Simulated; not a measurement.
# Calculated records

**Structural relaxation of (11,0) carbon nanotube bundle (176 atoms)**

The cell holds 176 atoms: 176 C. Cell: a = 11.913 Å, b = 11.913 Å, c = 17.043 Å, α = 90.0°, β = 90.0°, γ = 120.0°. It derives from C (graphene). graphene sheet (a = 2.46 A) rolled into an (11,0) tube of diameter 8.61 A, 4 periods, hexagonal bundle with 3.3 A between walls; then minimised and run for 3 ps at 600 K (NVT) with a classical potential, last frame taken; then relaxed. The structure's axis is c.

- method: Kohn-Sham DFT, PBEsol, PAW (set soft_2), plane waves
- program: unnamed code
- settings of one run: cutoff 420 eV, 1×1×1 k-mesh, Gaussian occupations, smearing width 0.05 eV
- cost: 3 runs, 4.3 min in all on 4 threads of Arm Neoverse V2, shared host (the runs of this entry)
- notes: One k-point samples the zone, so gaps and level spacings can miss the band edges. The program’s warnings: xc potential rough in thin density.
- energy change in the relaxation: -87.76 meV/atom
- r.m.s. displacement: 0.149 Å
- largest displacement: 0.36 Å
- free energy per atom: -246.5769 eV/atom
- density: 1.676 g/cm³
- pressure: 0.5052 GPa
- r.m.s. force component: 0.00835 eV/Å
- spacing of highest filled and lowest empty level: 0.8229 eV
- wall time of the 3 DFT runs: 4.3 min

Relaxation lowers the energy by 87.8 meV/atom and moves atoms by 0.15 Å r.m.s.; the r.m.s. force component goes from 1.5 to 0.0083 eV/Å, the pressure goes from 3.0 to 0.51 GPa, and the gap from 0.503 to 0.823 eV. By the final cutoffs no bond was broken or made. From the first step to the last the energy fell by 15.446 eV, and the largest move was 0.36 Å (C175, with 1 other atom within 2 % of it).

[Hosts, paths, dates, database ids (printed as entryN), source tags and the programs' standing remarks are cut or masked in the printed files.]
